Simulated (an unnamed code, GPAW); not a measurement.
## A 4-layer slab of Ru(0001): converging a work function

How do cutoff, mesh, smearing and the dipole layer change the work function of a 4-layer slab of Ru(0001)?

Main program and level: GPAW 26.7.0 and the unnamed code; unnamed-code plane waves; slab in vacuum with a dipole correction, relaxation, in the first sound run; inputs show where later runs differ.

### 1. The starting structure

The cell holds 4 atoms: 4 Ru. Cell: a = 2.700 Å, b = 2.700 Å, c = 22.415 Å, α = 90.0°, β = 90.0°, γ = 60.0°. Vacuum lies along c.

### 2. Relaxation

Forces are removed first; all later runs use this geometry. The lowest 2 atoms are held at bulk positions and keep their forces.

Contents of input.yaml:

```yaml
crystal:
  lattice:
    - [2.7, 0.0, 0.0]
    - [1.35, 2.3382685902, 0.0]
    - [0.0, 0.0, 22.4152]
  atoms:
    - { symbol: Ru, position: [0.6666666667, 0.6666666667, 0.3569006745] }
    - { symbol: Ru, position: [0.0, 0.0, 0.4523002248] }
    - { symbol: Ru, position: [0.6666666667, 0.6666666667, 0.5476997752] }
    - { symbol: Ru, position: [0.0, 0.0, 0.6430993255] }
kpoints:
  mp_grid: { grid: [13, 13, 1] }
hamiltonian:
  xc: pbe
scf:
  occupations: { method: fermi_dirac, width: 0.1 }
efield:
  axis: 3
  dipole_correction: true
  ramp_width: 0.05
relax:
  f_tol: 0.02
  max_steps: 60
  constraints: [{ sites: [0, 1] }]
output:
  write_potential: true
  write_density: true
  volumetric_format: npy
```

Started as:

```console
$ dft run input.yaml --threads 4 --pin off --max-ram 8192MiB --backend cpu --events-out ev --progress --plain --runs-dir out
```

Numbers of over 12 decimals in the logs are rounded to 6 here.

What it wrote:

```text
Engine: dft, x86_64-unknown-linux-gnu
Pseudopotentials: kind: paw
Pseudopotential: Ru, paw, valence charge 16, recommended cutoff 420 eV (normal), Ru.paw
Functional definition: PBE
  parameter kappa = 0.804
  parameter beta = 0.066725
  exchange = pbe_x(kappa = kappa, mu = beta*pi^2/3)
  correlation = pbe_c(beta = beta)
Crystal: 4 atoms, lattice volume = 141.514 Å³
Basis set: ecut = 420 eV, 2805 PW (Γ), exchange–correlation on 40×40×300 points (8 copies of the dense FFT grid, shifted against one another)
Bands: 39, of which v1, the nominal top of the filled ones, is band 32 counted from 1 (31 counted from 0)
Symmetry: 6 space group operations
k-points: 21 of 169 (time reversal used)
Non-local potential: Ru, projectors of the file, l = 0: 3, l = 1: 2, l = 2: 2, l = 3: 1
PAW form: soft (Blöchl's): semilocal exchange-correlation on the pseudo side does not see the compensation charge
PAW one-centre angular grid: Ru, 590 points (default); XC on 64 Gauss nodes
Initial density: superposition of atomic densities (neutral atoms: chi_scale 0, normalization atom), corrected by the library's trained network
Initial wavefunctions: pseudopotential atomic-orbital guess
Functional: x = pbe(κ = 0.804, μ = 0.219515), c = pbe(β = 0.066725)
SCF iter   1: F=—  HF=-23512.718900 eV  |F-HF|=—  |Δ(HF+E_count)|=         —  Δρ=7.51e-3  dr2=2.92e-1  ethr=1.77e-3  p=0.000 e·Å  D=1.27e-13 V/Å  ΔV_dip=-0.00 eV  dr2_dipole=2.41e-6  V_vac-E_F(+/−)=4.74/4.74 eV  ⟨swp⟩=7.4  Hψ=3570  notcnv=0
efield: sawtooth ramp at fractional position 0.9750 (placed from the atoms, in the widest stretch of the axis that holds none; the zero of the levels goes with the place), width 0.0500; the density the first Hamiltonian is built on has a dipole p = 0.000 e·Å; the dipole correction subtracts the counter field D = 1.27e-13 V/Å, which shifts the + side's vacuum level by -0.00 eV against the − side's; the planar-averaged density in the ramp window peaks in size at 1.5e-5 e/Å³
preconditioner: auto → LDOS  [metal: Δε(μ)=0.017 eV  Ē_g=4.714 eV  σ=0.100 eV  W_gap=0.04  n_scr=16 (ndim 8)  ℏωp=17.7 eV  f_vac=0.553  D(μ)=4.86/eV (n_scr^D=16)  β→1.0]
SCF iter   2: F=—  HF=-23512.717559 eV  |F-HF|=—  |Δ(HF+E_count)|=   1.34e-3  Δρ=2.17e-3  dr2=1.01e-2  ethr=4.57e-4  p=0.000 e·Å  D=1.06e-5 V/Å  ΔV_dip=-0.00 eV  dr2_dipole=9.15e-7  V_vac-E_F(+/−)=4.99/4.99 eV  ⟨swp⟩=1.2  Hψ=1010  notcnv=0
SCF iter   3: F=—  HF=-23512.716633 eV  |F-HF|=—  |Δ(HF+E_count)|=   9.26e-4  Δρ=6.11e-4  dr2=7.27e-4  ethr=1.57e-5  p=0.000 e·Å  D=6.93e-6 V/Å  ΔV_dip=-0.00 eV  dr2_dipole=7.76e-8  V_vac-E_F(+/−)=5.04/5.04 eV  ⟨swp⟩=2.4  Hψ=1380  notcnv=0
SCF iter   4: F=—  HF=-23512.716590 eV  |F-HF|=—  |Δ(HF+E_count)|=   4.22e-5  Δρ=1.83e-4  dr2=1.95e-4  ethr=1.14e-6  p=0.000 e·Å  D=1.30e-6 V/Å  ΔV_dip=-0.00 eV  dr2_dipole=5.71e-8  V_vac-E_F(+/−)=5.06/5.06 eV  ⟨swp⟩=2.5  Hψ=1356  notcnv=0
SCF iter   5: F=—  HF=-23512.716567 eV  |F-HF|=—  |Δ(HF+E_count)|=   2.37e-5  Δρ=7.60e-5  dr2=1.80e-5  ethr=3.05e-7  p=0.000 e·Å  D=3.06e-6 V/Å  ΔV_dip=-0.00 eV  dr2_dipole=3.17e-9  V_vac-E_F(+/−)=5.07/5.07 eV  ⟨swp⟩=2.7  Hψ=1367  notcnv=0
SCF iter   6: F=-23512.716564 eV  HF=-23512.716564 eV  |F-HF|=4.46e-7  |Δ(HF+E_count)|=   2.36e-6  Δρ=3.05e-5  dr2=1.94e-6  ethr=1.56e-8  p=-0.000 e·Å  D=-4.49e-7 V/Å  ΔV_dip=0.00 eV  dr2_dipole=1.34e-10  V_vac-E_F(+/−)=5.08/5.08 eV  ⟨swp⟩=13.2  Hψ=7934  notcnv=0
SCF 1 converged in 6 iterations: F = -23512.716564 eV  dr2 = 1.94e-6
  greatest PAW one-centre occupation: 0.998 electrons in one spin orbital (limit 2), on the Ru atom at site 3 (counted from 0), in its partial waves of l = 0
relax step   1: F+E_penalty+E_count = -23512.71656401 eV  Δ(F+E_penalty+E_count) = +0.000e0 eV  max|allowed force component| = 5.686e-1 eV/Å  Δτ_max = 0.0000 Å  (6 SCF iters, dr2 threshold 1.00e-5 eV, accepted)
Initial density: handed on by an earlier stage of this run
Initial wavefunctions: those handed on with the density
iter 1 solved again at ethr=3.17e-4 eV; its pass at ethr=3.10e-3 eV (dr2=2.03e-1 eV) is discarded
SCF iter   1: F=—  HF=-23512.734658 eV  |F-HF|=—  |Δ(HF+E_count)|=         —  Δρ=4.73e-3  dr2=1.80e-1  ethr=3.17e-4  p=-0.000 e·Å  D=-3.11e-7 V/Å  ΔV_dip=0.00 eV  dr2_dipole=6.30e-2  V_vac-E_F(+/−)=5.06/5.06 eV  ⟨swp⟩=1.4  Hψ=2495  notcnv=0
efield: sawtooth ramp at fractional position 0.9750 (handed on by an earlier solve), width 0.0500; the density the first Hamiltonian is built on has a dipole p = -0.000 e·Å; the dipole correction subtracts the counter field D = -3.11e-7 V/Å, which shifts the + side's vacuum level by +0.00 eV against the − side's; the planar-averaged density in the ramp window peaks in size at 1.8e-6 e/Å³
preconditioner: auto → LDOS  [metal: Δε(μ)=0.006 eV  Ē_g=4.781 eV  σ=0.100 eV  W_gap=0.01  n_scr=16 (ndim 8)  ℏωp=17.7 eV  f_vac=0.553  D(μ)=4.90/eV (n_scr^D=16)  β→1.0]
SCF iter   2: F=—  HF=-23512.731273 eV  |F-HF|=—  |Δ(HF+E_count)|=   3.39e-3  Δρ=1.63e-3  dr2=8.93e-3  ethr=2.82e-4  p=0.001 e·Å  D=1.55e-3 V/Å  ΔV_dip=-0.03 eV  dr2_dipole=9.82e-4  V_vac-E_F(+/−)=5.02/5.06 eV  ⟨swp⟩=2.0  Hψ=996  notcnv=0
SCF iter   3: F=—  HF=-23512.731466 eV  |F-HF|=—  |Δ(HF+E_count)|=   1.93e-4  Δρ=1.70e-3  dr2=9.75e-3  ethr=1.39e-5  p=0.002 e·Å  D=2.03e-3 V/Å  ΔV_dip=-0.05 eV  dr2_dipole=1.41e-4  V_vac-E_F(+/−)=5.02/5.07 eV  ⟨swp⟩=2.9  Hψ=1707  notcnv=0
SCF iter   4: F=—  HF=-23512.729058 eV  |F-HF|=—  |Δ(HF+E_count)|=   2.41e-3  Δρ=2.84e-4  dr2=2.32e-4  ethr=1.39e-5  p=0.002 e·Å  D=1.97e-3 V/Å  ΔV_dip=-0.04 eV  dr2_dipole=2.15e-5  V_vac-E_F(+/−)=5.02/5.06 eV  ⟨swp⟩=2.5  Hψ=1359  notcnv=0
SCF iter   5: F=-23512.729016 eV  HF=-23512.729021 eV  |F-HF|=5.16e-6  |Δ(HF+E_count)|=   3.73e-5  Δρ=6.99e-5  dr2=1.43e-5  ethr=3.16e-8  p=0.001 e·Å  D=1.90e-3 V/Å  ΔV_dip=-0.04 eV  dr2_dipole=2.69e-7  V_vac-E_F(+/−)=5.02/5.06 eV  ⟨swp⟩=12.2  Hψ=9053  notcnv=0
SCF 2 converged in 5 iterations: F = -23512.729016 eV  dr2 = 1.43e-5
relax step   2: F+E_penalty+E_count = -23512.72901559 eV  Δ(F+E_penalty+E_count) = -1.245e-2 eV  max|allowed force component| = 2.628e-1 eV/Å  Δτ_max = 0.0690 Å  (5 SCF iters, dr2 threshold 2.02e-5 eV, accepted)
SCF iter   1: F=—  HF=-23512.733591 eV  |F-HF|=—  |Δ(HF+E_count)|=         —  Δρ=2.45e-3  dr2=4.56e-2  ethr=5.92e-4  p=0.001 e·Å  D=1.90e-3 V/Å  ΔV_dip=-0.04 eV  dr2_dipole=1.37e-2  V_vac-E_F(+/−)=5.02/5.06 eV  ⟨swp⟩=2.4  Hψ=1352  notcnv=0
efield: sawtooth ramp at fractional position 0.9750 (handed on by an earlier solve), width 0.0500; the density the first Hamiltonian is built on has a dipole p = 0.001 e·Å; the dipole correction subtracts the counter field D = 1.90e-3 V/Å, which shifts the + side's vacuum level by -0.04 eV against the − side's; the planar-averaged density in the ramp window peaks in size at 2.3e-6 e/Å³
preconditioner: auto → LDOS  [metal: Δε(μ)=0.016 eV  Ē_g=4.749 eV  σ=0.100 eV  W_gap=0.04  n_scr=16 (ndim 8)  ℏωp=17.7 eV  f_vac=0.553  D(μ)=4.94/eV (n_scr^D=16)  β→1.0]
SCF iter   2: F=—  HF=-23512.732799 eV  |F-HF|=—  |Δ(HF+E_count)|=   7.93e-4  Δρ=7.83e-4  dr2=2.39e-3  ethr=7.13e-5  p=0.001 e·Å  D=1.84e-3 V/Å  ΔV_dip=-0.04 eV  dr2_dipole=6.69e-4  V_vac-E_F(+/−)=5.02/5.06 eV  ⟨swp⟩=1.2  Hψ=998  notcnv=0
SCF iter   3: F=—  HF=-23512.732651 eV  |F-HF|=—  |Δ(HF+E_count)|=   1.48e-4  Δρ=7.43e-4  dr2=1.48e-3  ethr=3.73e-6  p=0.001 e·Å  D=1.20e-3 V/Å  ΔV_dip=-0.03 eV  dr2_dipole=1.20e-4  V_vac-E_F(+/−)=5.03/5.06 eV  ⟨swp⟩=3.0  Hψ=1736  notcnv=0
SCF iter   4: F=—  HF=-23512.732355 eV  |F-HF|=—  |Δ(HF+E_count)|=   2.96e-4  Δρ=2.72e-4  dr2=2.00e-4  ethr=2.31e-6  p=0.001 e·Å  D=1.25e-3 V/Å  ΔV_dip=-0.03 eV  dr2_dipole=3.93e-5  V_vac-E_F(+/−)=5.03/5.06 eV  ⟨swp⟩=2.0  Hψ=1136  notcnv=0
SCF iter   5: F=—  HF=-23512.732327 eV  |F-HF|=—  |Δ(HF+E_count)|=   2.82e-5  Δρ=5.30e-5  dr2=9.82e-6  ethr=3.13e-7  p=0.001 e·Å  D=1.35e-3 V/Å  ΔV_dip=-0.03 eV  dr2_dipole=1.16e-6  V_vac-E_F(+/−)=5.03/5.06 eV  ⟨swp⟩=2.3  Hψ=1374  notcnv=0
SCF iter   6: F=-23512.732326 eV  HF=-23512.732326 eV  |F-HF|=2.65e-8  |Δ(HF+E_count)|=   8.97e-7  Δρ=1.31e-5  dr2=3.59e-7  ethr=6.74e-9  p=0.001 e·Å  D=1.37e-3 V/Å  ΔV_dip=-0.03 eV  dr2_dipole=4.65e-9  V_vac-E_F(+/−)=5.03/5.06 eV  ⟨swp⟩=13.0  Hψ=7762  notcnv=0
SCF 3 converged in 6 iterations: F = -23512.732326 eV  dr2 = 3.59e-7
relax step   3: F+E_penalty+E_count = -23512.73232602 eV  Δ(F+E_penalty+E_count) = -3.310e-3 eV  max|allowed force component| = 1.745e-2 eV/Å  Δτ_max = 0.0312 Å  (6 SCF iters, dr2 threshold 4.32e-6 eV, accepted)
iter 1 solved again at ethr=5.61e-10 eV; its pass at ethr=3.10e-3 eV (dr2=3.59e-7 eV) is discarded
SCF iter   1: F=—  HF=-23512.732324 eV  |F-HF|=—  |Δ(HF+E_count)|=         —  Δρ=1.30e-5  dr2=3.59e-7  ethr=5.61e-10  p=0.001 e·Å  D=1.37e-3 V/Å  ΔV_dip=-0.03 eV  dr2_dipole=6.76e-9  V_vac-E_F(+/−)=5.03/5.06 eV  ⟨swp⟩=1.0  Hψ=2142  notcnv=0
efield: sawtooth ramp at fractional position 0.9750 (handed on by an earlier solve), width 0.0500; the density the first Hamiltonian is built on has a dipole p = 0.001 e·Å; the dipole correction subtracts the counter field D = 1.37e-3 V/Å, which shifts the + side's vacuum level by -0.03 eV against the − side's; the planar-averaged density in the ramp window peaks in size at 1.3e-6 e/Å³
preconditioner: auto → LDOS  [metal: Δε(μ)=0.023 eV  Ē_g=4.749 eV  σ=0.100 eV  W_gap=0.06  n_scr=16 (ndim 8)  ℏωp=17.7 eV  f_vac=0.553  D(μ)=4.95/eV (n_scr^D=16)  β→1.0]
SCF iter   2: F=—  HF=-23512.732326 eV  |F-HF|=—  |Δ(HF+E_count)|=   2.73e-6  Δρ=1.31e-5  dr2=4.66e-7  ethr=5.61e-10  p=0.001 e·Å  D=1.37e-3 V/Å  ΔV_dip=-0.03 eV  dr2_dipole=3.16e-9  V_vac-E_F(+/−)=5.03/5.06 eV  ⟨swp⟩=2.1  Hψ=1494  notcnv=0
SCF iter   3: F=-23512.732326 eV  HF=-23512.732326 eV  |F-HF|=6.41e-9  |Δ(HF+E_count)|=   6.62e-8  Δρ=2.84e-6  dr2=1.98e-8  ethr=1.56e-10  p=0.001 e·Å  D=1.37e-3 V/Å  ΔV_dip=-0.03 eV  dr2_dipole=4.33e-11  V_vac-E_F(+/−)=5.03/5.06 eV  ⟨swp⟩=9.6  Hψ=7253  notcnv=0
SCF 4 converged in 3 iterations: F = -23512.732326 eV  dr2 = 1.98e-8
relax step   4: F+E_penalty+E_count = -23512.73232622 eV  Δ(F+E_penalty+E_count) = -2.014e-7 eV  max|allowed force component| = 1.751e-2 eV/Å  Δτ_max = 0.0000 Å  (3 SCF iters, accepted)
NSCF: frozen V_eff on 21 k-points
the band table was solved once a step of the walk had ended and its energy, with any forces and stress, was formed, with the checks that follow a solve (3498 applications of the Hamiltonian). They found nothing against the state; the energy, forces and stress were not computed again (output.eigenvalues in the input reference)
WARN: The input density's exchange-correlation potential varies sharply where the density is thin. Do not read a vacuum level from v_tot or v_xc, or from such a field of the output density. On a cell that repeats whose density bears no net charge and no dipole along the vacuum's axis use v_es (v_loc + v_h of the components); under efield.dipole_correction with no amplitude use v_es + v_field, which holds any external [...]
SCF converged after 3 iterations
Free energy (F): -23512.732326 eV
Harris-Foulkes:  -23512.732326 eV  (|F-HF|=6.41e-9)
Internal energy: -23512.571375 eV  (E = F + TS)
E sigma→0 (E₀):  -23512.651850 eV
Entropy (-TS):   -0.160952 eV (-40.238 meV/atom)
Fermi energy:    5.986398 eV
Dipole field:    D = 0.001363 V/Å  (p = 0.001066 e·Å, saw-weighted, corrected)
Work function:   Φ+ = 5.0300 eV   Φ− = 5.0605 eV
Levels:          The Fermi level and band energies are counted from a zero that moves with the ramp; work functions are not
--- Per-component energies (eV) ---
  E_band       = -1323.938798
  E_kinetic    = 2053.724760
  E_local      = -91421.588457  (includes V_loc(G=0)·N_el)
  E_nonlocal   = 1374.271147
  E_hartree    = 44255.167468
  E_xc         = -759.273471
  E_vxc        = -952.834194  (∫ρ·V_xc dr)
  E_paw        = -13843.630734  (= ΣΔE_a)
  E_vpaw       = -887.854418  (= ΣTr[D̂ρ^β])
  E_aug_tail   = -0.000770  (compensation charges beyond the density's cutoff)
  E_efield     = 0.000001  (sawtooth field / dipole correction)
  E_vefield    = 0.000366  (∫n·V_field dr)
  E_ewald      = 34828.758681
  E_smearing   = -0.160952  (= −TS)
  E_closure    = 0.000000  (closes the sum)
  Σ components = -23512.732326   (vs F -23512.732326, Δ=0.00e0)
--- Forces (eV/Å), atoms counted from 1 ---
  atom   1  Ru     0.00000000     0.00000000     0.52200650
  atom   2  Ru    -0.00000000     0.00000000    -0.50534497
  atom   3  Ru     0.00000000    -0.00000000    -0.01750667
  atom   4  Ru    -0.00000000     0.00000000     0.00084236
  max |Σ_I F_I| component: 2.78e-6 eV/Å
--- Band table (eV; the first three rows and the last of 21) ---
  k-point 0: bands = [... 28 lower, 4.0084, 4.0084, 4.2109, 5.1707, 5.1707, 6.0759, 6.1460, 6.1460, ... 3 higher]
  k-point 1: bands = [... 28 lower, 4.0109, 4.1512, 4.2744, 5.0263, 5.1182, 5.6478, 5.9252, 6.0952, ... 3 higher]
  k-point 2: bands = [... 28 lower, 4.1476, 4.3268, 4.5665, 4.5948, 5.0439, 5.1689, 5.7033, 6.0046, ... 3 higher]
  k-point 20: bands = [... 28 lower, 4.0800, 4.7395, 5.3716, 6.5453, 6.5774, 6.7548, 7.1464, 7.3293, ... 3 higher]
--- Relaxed structure (4 steps of the walk, 4 accepted, 0 SCFs on fresh bases) ---
  F+E_penalty+E_count = -23512.73232622 eV   max|allowed force component| = 1.751e-2 eV/Å
  atoms:
    - { symbol: Ru, position: [0.666667, 0.666667, 0.3569006745] }
    - { symbol: Ru, position: [0.0, 0.0, 0.452300] }
    - { symbol: Ru, position: [0.666667, 0.666667, 0.548639] }
    - { symbol: Ru, position: [-1.0356524111189972e-18, 0, 0.641414] }
```

The job ended after 6.8 s (4 threads of Intel Xeon Platinum 8559C (Emerald Rapids), shared host; peak memory 0.53 GiB; 21 s of CPU time).

Relaxation path:

| step | energy less that of the first step (eV) | largest force component (eV/Å) |
| --- | --- | --- |
| 1 | 0.0000 | 0.5686 |
| 2 | -0.0125 | 0.2628 |
| 3 | -0.0158 | 0.0175 |
| 4 | -0.0158 | 0.0175 |

Forces are held to the 6 operations that the run works with; a distortion that breaks them can't arise in this run.

The atoms that moved most (Å):

| atom | dx | dy | dz | length |
| --- | --- | --- | --- | --- |
| Ru4 | 0.000 | 0.000 | -0.038 | 0.038 |
| Ru3 | 0.000 | 0.000 | 0.021 | 0.021 |

Final coordinates:

```cif
data_structure
_symmetry_space_group_name_H-M 'P 1'
_symmetry_Int_Tables_number 1
_cell_length_a 2.7000
_cell_length_b 2.7000
_cell_length_c 22.4152
_cell_angle_alpha 90.000
_cell_angle_beta 90.000
_cell_angle_gamma 60.000
_cell_volume 141.51
loop_
_atom_site_label
_atom_site_type_symbol
_atom_site_fract_x
_atom_site_fract_y
_atom_site_fract_z
_atom_site_occupancy
Ru1 Ru 0.66667 0.66667 0.35690 1
Ru2 Ru 0.00000 0.00000 0.45230 1
Ru3 Ru 0.66667 0.66667 0.54864 1
Ru4 Ru 0.00000 0.00000 0.64141 1
```

Numbers from this step:

```
free energy             : -23512.7323 eV
smearing term TS        : 0.1610 eV
symmetry operations     : 6
upper work function     : 5.030 eV
lower work function     : 5.060 eV
dipole along the normal : 0.001066 e·Å
dipole field            : 0.001363 V/Å
vacuum level above      : 11.02 eV
vacuum level below      : 11.05 eV
```

The electrostatic potential energy of an electron (with the applied field's), less the Fermi level, planar mean oscillates, so the rows of the table below give means over windows of 1 Å about each position, cut where the curve ends. Its maxima inside the range that stand out by 2 % of the span (Å: eV): 9.1: -1.91, 11.2: -1.85, 13.3: -2.57. Its minima: 8.1: -28.2, 10.2: -28.8, 12.3: -28.8, 14.3: -28.5.

Table of electrostatic potential energy of an electron (with the applied field's), less the Fermi level, planar mean by z; means over each step:

z (Å), electrostatic potential energy of an electron (with the applied field's), less the Fermi level, planar mean (eV) and a bar from the least value:
```
        0        5.1 ##############################
        1        5.1 ##############################
        2        5.1 ##############################
        3        5.1 ##############################
        4        5.1 ##############################
        5        5.0 ##############################
        6        4.5 #############################
        7       -2.2 ######################
        8      -23.5 
        9       -5.9 ##################
       10      -23.0 
       11       -7.4 #################
       12      -20.6 ###
       13      -10.9 #############
       14      -18.6 #####
       15      -11.5 #############
       16        3.6 ############################
       17        4.9 ##############################
       18        5.0 ##############################
       19        5.0 ##############################
       20        5.0 ##############################
       21        5.0 ##############################
       22        5.0 ##############################
```

The valence density, planar mean oscillates, so the rows of the table below give means over windows of 2.09 Å about each position, cut where the curve ends. Its maxima inside the range that stand out by 2 % of the span (Å: e/Å³): 8.1: 2.18, 10.2: 2.22, 12.3: 2.21, 14.3: 2.20. Its minima: 9.1: 0.377, 11.2: 0.362, 13.3: 0.408.

Table of valence density, planar mean by z; means over each step:

| z (Å) | valence density, planar mean (e/Å³) |
| --- | --- |
| 3.13 | 2.8e-5 |
| 5.22 | 0.00542 |
| 7.31 | 0.943 |
| 9.40 | 1.17 |
| 11.49 | 1.15 |
| 13.58 | 1.22 |
| 15.67 | 0.354 |
| 17.77 | 0.00118 |
| 19.85 | 6.1e-6 |

The relaxation lowered the energy of the cell by 0.0158 eV.

[end of part 1 of 3]

[Logs are printed without paths, hosts, clocks, repeated set-up lines and the standing remarks that a program may print on its own settings, such as how far it seeks lower states.]

[Hosts, paths, dates, database ids (printed as entryN), source tags and the programs' standing remarks are cut or masked in the printed files.]
